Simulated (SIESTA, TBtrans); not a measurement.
# 13 atomic layers of ZnS(001), S-terminated, between Fe(100) leads (relaxed at zero bias, lead layers held): electron transport

Aim: how much does the transmission of 13 atomic layers of ZnS(001), S-terminated, between Fe(100) leads (relaxed at zero bias, lead layers held) hang on the level of theory, and what does each level cost? The current runs along the third cell vector; the first and last atoms are layers of the leads.

Calculated with SIESTA 5.4.2 and TBtrans 5.4.2; PBE, numerical atomic orbitals (DZP), PseudoDojo norm-conserving files converted to PSML; other levels are named step by step, in the first sound run; inputs show where later runs differ.

## (1) Starting point

The cell holds 47 atoms: 34 Fe, 7 S and 6 Zn. Its edges and angles: a = 4.002 Å, b = 4.002 Å, c = 41.250 Å, α = 90.0°, β = 90.0°, γ = 90.0°. Regions: left electrode layer, 12 atoms (12 Fe); scattering region, 23 atoms (10 Fe, 7 S and 6 Zn); right electrode layer, 12 atoms (12 Fe). The structure's axis is c.

## (2) Relaxation with the leads held

The cell was put together by a script, and a conductance hangs on how the channel binds, so the channel relaxes first, in a cell of fixed length. The input lists the atoms that are held; the electrode layers are among them, since they must match the electrode run.

Contents of RELAX.fdf:

```
SystemLabel RELAX
NumberOfAtoms 47
NumberOfSpecies 3
%block ChemicalSpeciesLabel
  1 26 Fe
  2 16 S
  3 30 Zn
%endblock ChemicalSpeciesLabel
LatticeConstant 1.0 Ang
%block LatticeVectors
  4.002224 0.000000 0.000000
  0.000000 4.002224 0.000000
  0.000000 0.000000 41.250048
%endblock LatticeVectors
AtomicCoordinatesFormat Ang
%block AtomicCoordinatesAndAtomicSpecies
  0.000000 0.000000 0.707500 1
  2.001112 2.001112 0.707500 1
  2.001112 0.000000 2.122500 1
  0.000000 2.001112 2.122500 1
  0.000000 0.000000 3.537500 1
  2.001112 2.001112 3.537500 1
  2.001112 0.000000 4.952500 1
  0.000000 2.001112 4.952500 1
  0.000000 0.000000 6.367500 1
  2.001112 2.001112 6.367500 1
  2.001112 0.000000 7.782500 1
  0.000000 2.001112 7.782500 1
  0.000000 0.000000 9.197500 1
  2.001112 2.001112 9.197500 1
  2.001112 0.000000 10.612500 1
  0.000000 2.001112 10.612500 1
  0.000000 0.000000 12.026024 2
  2.001112 0.000000 13.341274 3
  2.001112 2.001112 14.656524 2
  0.000000 2.001112 15.971774 3
  0.000000 0.000000 17.287024 2
  2.001112 0.000000 18.602274 3
  2.001112 2.001112 19.917524 2
  0.000000 2.001112 21.232774 3
  0.000000 0.000000 22.548024 2
  2.001112 0.000000 23.863274 3
  2.001112 2.001112 25.178524 2
  0.000000 2.001112 26.493774 3
  0.000000 0.000000 27.809024 2
  2.001112 0.000000 29.222548 1
  0.000000 2.001112 29.222548 1
  0.000000 0.000000 30.637548 1
  2.001112 2.001112 30.637548 1
  2.001112 0.000000 32.052548 1
  0.000000 2.001112 32.052548 1
  0.000000 0.000000 33.467548 1
  2.001112 2.001112 33.467548 1
  2.001112 0.000000 34.882548 1
  0.000000 2.001112 34.882548 1
  0.000000 0.000000 36.297548 1
  2.001112 2.001112 36.297548 1
  2.001112 0.000000 37.712548 1
  0.000000 2.001112 37.712548 1
  0.000000 0.000000 39.127548 1
  2.001112 2.001112 39.127548 1
  2.001112 0.000000 40.542548 1
  0.000000 2.001112 40.542548 1
%endblock AtomicCoordinatesAndAtomicSpecies
%block DM.InitSpin
  1 2.50
  2 2.50
  3 2.50
  4 2.50
  5 2.50
  6 2.50
  7 2.50
  8 2.50
  9 2.50
  10 2.50
  11 2.50
  12 2.50
  13 2.50
  14 2.50
  15 2.50
  16 2.50
  30 2.50
  31 2.50
  32 2.50
  33 2.50
  34 2.50
  35 2.50
  36 2.50
  37 2.50
  38 2.50
  39 2.50
  40 2.50
  41 2.50
  42 2.50
  43 2.50
  44 2.50
  45 2.50
  46 2.50
  47 2.50
%endblock DM.InitSpin
XC.Functional GGA
XC.Authors PBE
PAO.BasisSize DZP
PAO.EnergyShift 0.01 Ry
PAO.SplitNorm 0.15
Mesh.Cutoff 200 Ry
ElectronicTemperature 1200 K
Spin polarized
MaxSCFIterations 70
SCF.MustConverge true
SCF.DM.Tolerance 0.001
SCF.H.Tolerance 0.01 eV
SCF.Mixer.Method Pulay
SCF.Mixer.Weight 0.06
SCF.Mixer.History 8
WriteMullikenPop 1
%block kgrid.MonkhorstPack
  3 0 0 0.0
  0 3 0 0.0
  0 0 1 0.0
%endblock kgrid.MonkhorstPack
MD.TypeOfRun Broyden
MD.Steps 14
MD.MaxForceTol 0.1 eV/Ang
MD.MaxDispl 0.15 Ang
Geometry.Must.Converge false
WriteForces true
WriteMDXmol true
%block Geometry.Constraints
  atom [1 -- 12]
  atom [36 -- 47]
%endblock Geometry.Constraints
```

Command:

```bash
> OMP_NUM_THREADS=1 mpirun -n 8 siesta RELAX.fdf > relax.out
```

The program printed:

```text
[set-up: chosen lines alone; mixer, timer, moment and ruler lines and repeats of a warning are left out throughout]
                           *  WELCOME TO SIESTA  *
reinit: Reading from file RELAX.fdf
reinit: System Label: RELAX
Semicore shell(s) with  8 electrons included in the valence for Fe
Semicore shell(s) with  8 electrons included in the valence for Zn
%block PAO.Basis                 # Define Basis set
# WARNING: This information might be incomplete!
Fe                    5                    # Species label, number of l-shells
 n=3   0   1                         # n, l, Nzeta
   2.379
   1.000
 n=4   0   2                         # n, l, Nzeta
   6.575      4.796
   1.000      1.000
 n=3   1   1                         # n, l, Nzeta
   2.635
   1.000
 n=4   1   1                         # n, l, Nzeta
   6.575
   1.000
 n=3   2   2                         # n, l, Nzeta
   4.098      2.575
   1.000      1.000
S                     2                    # Species label, number of l-shells
 n=3   0   2                         # n, l, Nzeta
   4.449      3.085
   1.000      1.000
 n=3   1   2 P   1                   # n, l, Nzeta, Polarization, NzetaPol
   5.501      3.851
   1.000      1.000
Zn                    5                    # Species label, number of l-shells
 n=3   0   1                         # n, l, Nzeta
   2.063
   1.000
 n=4   0   2                         # n, l, Nzeta
   5.524      3.917
   1.000      1.000
 n=3   1   1                         # n, l, Nzeta
   2.281
   1.000
 n=4   1   1                         # n, l, Nzeta
   5.524
   1.000
 n=3   2   2                         # n, l, Nzeta
   3.525      2.132
   1.000      1.000
%endblock PAO.Basis
siesta: System type = bulk
initatomlists: Number of atoms, orbitals, and projectors:     47   851   846
redata: Spin configuration                          = collinear
redata: Mesh Cutoff                                 =   200.0000 Ry
redata: Max. number of SCF Iter                     =       70
Total number of electrons:   706.000000
siesta: k-grid: Number of k-points = 5
  [ 1 -- 12 ]
  [ 36 -- 47 ]
                        Begin Broyden opt. move =      0
Attempting to read DM from file... Failed...
InitMesh: MESH = 36 x 36 x 360 = 466560
InitMesh: Mesh cutoff (required, used) =   200.000   210.503 Ry
[...]
iscf     Eharris(eV)        E_KS(eV)     FreeEng(eV)     dDmax    Ef(eV) dHmax(eV)
   scf:    1   -83032.148984  -129151.079501  -129153.937453  0.626006 -1.079717**********
   scf:    2  3759633.808423  1047855.630081  1047855.474254 59.534898  3.473549**********
   scf:    3  -494288.803888   -97455.406713   -97458.404820 55.886672  0.960998**********
   scf:    4  -167297.017137  -149077.987297  -149079.910554  2.101584 -1.025735398.442005
   scf:    5  -100192.093363  -137734.463285  -137736.266105  1.618794 -2.312757841.633668
   scf:    6  -118700.793623  -132421.237608  -132423.154060  0.686639 -2.801484**********
   scf:    7  -155133.644406  -145917.358827  -145918.987991  0.539335 -2.631790569.897730
   scf:    8  -149948.527116  -148044.133701  -148045.658005  0.147689 -2.552150461.413649
   scf:    9  -137014.586010  -149281.173483  -149283.111757  0.741352 -2.115625389.008372
   scf:   10  -127802.843103  -140216.423521  -140218.974311  1.204249 -1.904714826.233795
   scf:   11  -151209.959156  -152089.519602  -152090.708435  1.396406 -3.024290 37.769513
   scf:   12  -152122.259729  -152113.728688  -152114.923393  0.119886 -3.211031 42.040938
[... 95 or more further cycles, with the geometry moves between them ...]
   scf:    6  -152151.259232  -152151.308647  -152152.473383  0.014255 -3.377614  0.556573
   scf:    7  -152151.307823  -152151.310132  -152152.475140  0.000945 -3.376933  0.513887
   scf:    8  -152151.312228  -152151.311280  -152152.476093  0.000423 -3.375690  0.492035
   scf:    9  -152151.315654  -152151.313710  -152152.478601  0.000996 -3.371655  0.334796
   scf:   10  -152151.315982  -152151.315043  -152152.479985  0.000771 -3.368516  0.206835
   scf:   11  -152151.316057  -152151.315947  -152152.480879  0.001283 -3.363329  0.048614
   scf:   12  -152151.315692  -152151.315886  -152152.480861  0.000282 -3.363318  0.041398
   scf:   13  -152151.315939  -152151.315969  -152152.480921  0.000198 -3.363405  0.033758
   scf:   14  -152151.315806  -152151.315921  -152152.480949  0.000230 -3.363392  0.027490
   scf:   15  -152151.315974  -152151.315958  -152152.480954  0.000069 -3.363409  0.013333
   scf:   16  -152151.315934  -152151.315953  -152152.480955  0.000027 -3.363381  0.013697
   scf:   17  -152151.315976  -152151.315967  -152152.480960  0.000028 -3.363401  0.007402
SCF Convergence by DM+H criterion
max |DM_out - DM_in|         :     0.0000281020
max |H_out - H_in|      (eV) :     0.0074019725
SCF cycle converged after 17 iterations
[...]
siesta: E_KS(eV) =          -152151.3160
[...]
Max    0.096583    constrained
[...]
[... cut ...]
[...]
outcoor: Relaxed atomic coordinates (Ang):
[...]
siesta: Final energy (eV):
siesta:  Band Struct. =  -24993.291519
siesta:       Kinetic =   69223.793232
siesta:       Hartree =  366998.702608
siesta:         Edftu =       0.000000
siesta:       Eso     =       0.000000
siesta:    Ext. field =       0.000000
siesta:         Exch. =  -19604.611272
siesta:         Corr. =   -1137.717455
siesta:     Bulk bias =       0.000000
siesta:   Exch.-corr. =  -20742.328727
siesta:  Ion-electron = -806962.685580
siesta:       Ion-ion =  239331.202501
siesta:       Ekinion =       0.000000
siesta: D3 dispersion =       0.000000
siesta:         Total = -152151.315967
siesta:         Fermi =      -3.363401
[...]
WARNING: BASIS_ENTHALPY and BASIS_HARRIS_ENTHALPY files are deprecated. They will be removed in future releases.
[...]
Job completed
Job completed
```

The job ended after 15 min (8 MPI ranks of Arm Neoverse V1, shared host; peak memory 1.9 GiB).

Step by step:

| step | energy less that of the first step (eV) |
| --- | --- |
| 1 | 0.0000 |
| 2 | -0.0415 |
| 3 | -0.1219 |
| 4 | -0.1242 |

The atoms that moved most (Å):

| atom | dx | dy | dz | length |
| --- | --- | --- | --- | --- |
| Zn18 | 0.000 | 0.000 | 0.059 | 0.059 |
| S29 | 0.000 | 0.000 | 0.057 | 0.057 |
| Zn28 | 0.000 | 0.000 | -0.057 | 0.057 |
| S17 | 0.000 | 0.000 | -0.057 | 0.057 |
| Fe30 | 0.000 | 0.000 | -0.053 | 0.053 |
| Fe16 | 0.000 | 0.000 | 0.050 | 0.050 |
| Fe32 | 0.000 | 0.000 | 0.017 | 0.017 |
| Fe33 | 0.000 | 0.000 | 0.016 | 0.016 |

This step gave:

```yaml
free_energy: -152152.4810 eV
fermi_energy: -3.363 eV
orbitals: 851
largest_force_component_on_a_free_atom: 0.09658 eV/Å
geometry_steps: 5
```

Mulliken moment by element, in μB:

| element | atoms | mean | spread (r.m.s.) | least | largest |
| --- | --- | --- | --- | --- | --- |
| Fe | 34 | 2.30 | 0.13 | 2.21 | 2.68 |
| S | 7 | 0.02 | 0.02 | 0.00 | 0.06 |
| Zn | 6 | 0.00 | 0.00 | 0.00 | 0.00 |

The atoms farthest from the mean of their element:

| atom | x, y, z (Å) | Mulliken moment (μB) |
| --- | --- | --- |
| Fe30 | 2.00, 0.00, 29.17 | 2.68 |
| Fe16 | 0.00, 2.00, 10.66 | 2.68 |
| Fe15 | 2.00, 0.00, 10.60 | 2.53 |
| Fe31 | 0.00, 2.00, 29.23 | 2.52 |
| Fe33 | 2.00, 2.00, 30.65 | 2.45 |
| Fe14 | 2.00, 2.00, 9.18 | 2.45 |
| Fe8 | 0.00, 2.00, 4.95 | 2.21 |
| Fe32 | 0.00, 0.00, 30.65 | 2.38 |

The path lists 4 of the run's 5 geometries; the energy of the last one is missing from the table. From the first geometry to the last the energy changes by -0.128 eV.

## (3) Bulk run of the lead

This step: PBE, numerical atomic orbitals (DZP), PseudoDojo norm-conserving files converted to PSML; periodic bulk run (SIESTA 5.4.2).

System of this step: principal layer of the lead. The cell holds 12 atoms: 12 Fe. Cell: a = 4.002 Å, b = 4.002 Å, c = 8.490 Å, α = 90.0°, β = 90.0°, γ = 90.0°. The structure's axis is c.

First the electrode alone: a periodic run of one principal layer, saved for the self-energies. Its Fermi level is the reference for all that follows.

Contents of ELEC.fdf:

```
SystemLabel ELEC
NumberOfAtoms 12
NumberOfSpecies 3
%block ChemicalSpeciesLabel
  1 26 Fe
  2 16 S
  3 30 Zn
%endblock ChemicalSpeciesLabel
LatticeConstant 1.0 Ang
%block LatticeVectors
  4.002224 0.000000 0.000000
  0.000000 4.002224 0.000000
  0.000000 0.000000 8.490000
%endblock LatticeVectors
AtomicCoordinatesFormat Ang
%block AtomicCoordinatesAndAtomicSpecies
  0.000000 0.000000 0.707500 1
  2.001112 2.001112 0.707500 1
  2.001112 0.000000 2.122500 1
  0.000000 2.001112 2.122500 1
  0.000000 0.000000 3.537500 1
  2.001112 2.001112 3.537500 1
  2.001112 0.000000 4.952500 1
  0.000000 2.001112 4.952500 1
  0.000000 0.000000 6.367500 1
  2.001112 2.001112 6.367500 1
  2.001112 0.000000 7.782500 1
  0.000000 2.001112 7.782500 1
%endblock AtomicCoordinatesAndAtomicSpecies
%block DM.InitSpin
  1 2.50
  2 2.50
  3 2.50
  4 2.50
  5 2.50
  6 2.50
  7 2.50
  8 2.50
  9 2.50
  10 2.50
  11 2.50
  12 2.50
%endblock DM.InitSpin
XC.Functional GGA
XC.Authors PBE
PAO.BasisSize DZP
PAO.EnergyShift 0.01 Ry
PAO.SplitNorm 0.15
Mesh.Cutoff 300 Ry
ElectronicTemperature 300 K
Spin polarized
MaxSCFIterations 200
SCF.MustConverge true
SCF.DM.Tolerance 0.0001
SCF.H.Tolerance 0.001 eV
SCF.Mixer.Method Pulay
SCF.Mixer.Weight 0.05
SCF.Mixer.History 10
WriteMullikenPop 1
%block kgrid.MonkhorstPack
  6 0 0 0.0
  0 6 0 0.0
  0 0 12 0.0
%endblock kgrid.MonkhorstPack
Diag.ParallelOverK true
TS.HS.Save true
TS.DE.Save true
```

Command:

```bash
> OMP_NUM_THREADS=1 mpirun -n 8 siesta ELEC.fdf > periodic.lead.out
```

The program printed:

```text
[set-up: chosen lines alone; mixer, timer, moment and ruler lines and repeats of a warning are left out throughout]
                           *  WELCOME TO SIESTA  *
reinit: Reading from file ELEC.fdf
reinit: System Label: ELEC
Semicore shell(s) with  8 electrons included in the valence for Fe
Semicore shell(s) with  8 electrons included in the valence for Zn
%block PAO.Basis                 # Define Basis set
# WARNING: This information might be incomplete!
Fe                    5                    # Species label, number of l-shells
 n=3   0   1                         # n, l, Nzeta
   2.379
   1.000
 n=4   0   2                         # n, l, Nzeta
   6.575      4.796
   1.000      1.000
 n=3   1   1                         # n, l, Nzeta
   2.635
   1.000
 n=4   1   1                         # n, l, Nzeta
   6.575
   1.000
 n=3   2   2                         # n, l, Nzeta
   4.098      2.575
   1.000      1.000
S                     2                    # Species label, number of l-shells
 n=3   0   2                         # n, l, Nzeta
   4.449      3.085
   1.000      1.000
 n=3   1   2 P   1                   # n, l, Nzeta, Polarization, NzetaPol
   5.501      3.851
   1.000      1.000
Zn                    5                    # Species label, number of l-shells
 n=3   0   1                         # n, l, Nzeta
   2.063
   1.000
 n=4   0   2                         # n, l, Nzeta
   5.524      3.917
   1.000      1.000
 n=3   1   1                         # n, l, Nzeta
   2.281
   1.000
 n=4   1   1                         # n, l, Nzeta
   5.524
   1.000
 n=3   2   2                         # n, l, Nzeta
   3.525      2.132
   1.000      1.000
%endblock PAO.Basis
siesta: System type = bulk
initatomlists: Number of atoms, orbitals, and projectors:     12   228   216
redata: Spin configuration                          = collinear
redata: Mesh Cutoff                                 =   300.0000 Ry
redata: Max. number of SCF Iter                     =      200
Total number of electrons:   192.000000
siesta: k-grid: Number of k-points = 240
Attempting to read DM from file... Failed...
InitMesh: MESH = 48 x 48 x 90 = 207360
InitMesh: Mesh cutoff (required, used) =   300.000   310.579 Ry
[...]
iscf     Eharris(eV)        E_KS(eV)     FreeEng(eV)     dDmax    Ef(eV) dHmax(eV)
   scf:    1   -40762.544081   -40880.024378   -40880.044632  0.476483 -2.216763 11.382260
   scf:    2   -40898.019531   -40889.247232   -40889.270209  0.043754 -2.578233  9.795123
   scf:    3   -40921.510044   -40915.604597   -40915.634112  0.238028 -4.828814  0.719027
   scf:    4   -40915.301884   -40915.642905   -40915.673283  0.023553 -4.565821  0.839085
   scf:    5   -40916.151918   -40915.890375   -40915.919462  0.038022 -4.657958  0.258410
   scf:    6   -40915.930461   -40915.914715   -40915.943966  0.004598 -4.704179  0.086423
   scf:    7   -40915.912724   -40915.917021   -40915.946484  0.008987 -4.748558  0.094943
   scf:    8   -40915.920448   -40915.919675   -40915.948928  0.001899 -4.727437  0.006093
   scf:    9   -40915.919744   -40915.919717   -40915.948949  0.000374 -4.728398  0.003354
   scf:   10   -40915.919711   -40915.919714   -40915.948948  0.000023 -4.728473  0.003535
   scf:   11   -40915.919717   -40915.919715   -40915.948949  0.000012 -4.728468  0.003492
   scf:   12   -40915.919753   -40915.919735   -40915.948951  0.000126 -4.727093  0.000810
mix: Pulay -- inversion failed, > SVD [rank/size] 7 / 9
   scf:   13   -40915.919733   -40915.919734   -40915.948951  0.000009 -4.727110  0.000733
SCF Convergence by DM+H criterion
max |DM_out - DM_in|         :     0.0000090428
max |H_out - H_in|      (eV) :     0.0007326963
SCF cycle converged after 13 iterations
[...]
siesta: E_KS(eV) =           -40915.9197
[...]
Max    0.000000    constrained
[...]
siesta: Final energy (eV):
siesta:  Band Struct. =   -6998.887456
siesta:       Kinetic =   18810.430183
siesta:       Hartree =    9997.167216
siesta:         Edftu =       0.000000
siesta:       Eso     =       0.000000
siesta:    Ext. field =       0.000000
siesta:         Exch. =   -5493.551747
siesta:         Corr. =    -315.207046
siesta:     Bulk bias =       0.000000
siesta:   Exch.-corr. =   -5808.758793
siesta:  Ion-electron =  -39971.668689
siesta:       Ion-ion =  -23943.089651
siesta:       Ekinion =       0.000000
siesta: D3 dispersion =       0.000000
siesta:         Total =  -40915.919734
siesta:         Fermi =      -4.727110
[...]
WARNING: BASIS_ENTHALPY and BASIS_HARRIS_ENTHALPY files are deprecated. They will be removed in future releases.
[...]
Mulliken Atomic Populations:
Atom #   charge [q] valence [e]      Sz [e]  Species
     1     0.000000   16.000000    2.223468  Fe
     2     0.000000   16.000000    2.223468  Fe
     3     0.000000   16.000000    2.223468  Fe
     4    -0.000000   16.000000    2.223468  Fe
     5     0.000000   16.000000    2.223468  Fe
     6    -0.000000   16.000000    2.223468  Fe
     7     0.000000   16.000000    2.223468  Fe
     8    -0.000000   16.000000    2.223468  Fe
     9     0.000000   16.000000    2.223468  Fe
    10    -0.000000   16.000000    2.223468  Fe
    11    -0.000000   16.000000    2.223468  Fe
    12    -0.000000   16.000000    2.223468  Fe
-------------------------------------------
 Total    -0.000000               26.681613
[...]
Job completed
Job completed
```

Run time: 55 s. Hardware: 8 MPI ranks; peak memory 1.7 GiB.

Numbers from this step:

- free energy: -40915.9490 eV
- Fermi energy: -4.727 eV
- orbitals: 228
- largest coupling past the next principal layer: 0 eV

Mulliken moment by atom:

| atom | Mulliken moment (μB) |
| --- | --- |
| Fe1 | 2.22 |
| Fe2 | 2.22 |
| Fe3 | 2.22 |
| Fe4 | 2.22 |
| Fe5 | 2.22 |
| Fe6 | 2.22 |
| Fe7 | 2.22 |
| Fe8 | 2.22 |
| Fe9 | 2.22 |
| Fe10 | 2.22 |
| Fe11 | 2.22 |
| Fe12 | 2.22 |

SIESTA lists orbital radii in bohr. The longest on the lead's atoms, 6.58 bohr, is 3.48 Å, so two such orbitals overlap up to 6.96 Å; the nearest atoms of layers two apart are 10.11 Å apart. The projectors of the pseudopotentials let the Hamiltonian reach a little farther than the overlap.

The open system couples each principal layer to its neighbours alone. The stored Hamiltonian has no element past the next layer.

[end of part 1 of 4]

[Logs are printed without paths, hosts, clocks, repeated set-up lines and the standing remarks that a program may print on its own settings, such as how far it seeks lower states.]

[Hosts, paths, dates, database ids (printed as entryN), source tags and the programs' standing remarks are cut or masked in the printed files.]

[The hand estimate by Mott's formula is printed only where it lies within 25 % of the full integral.]
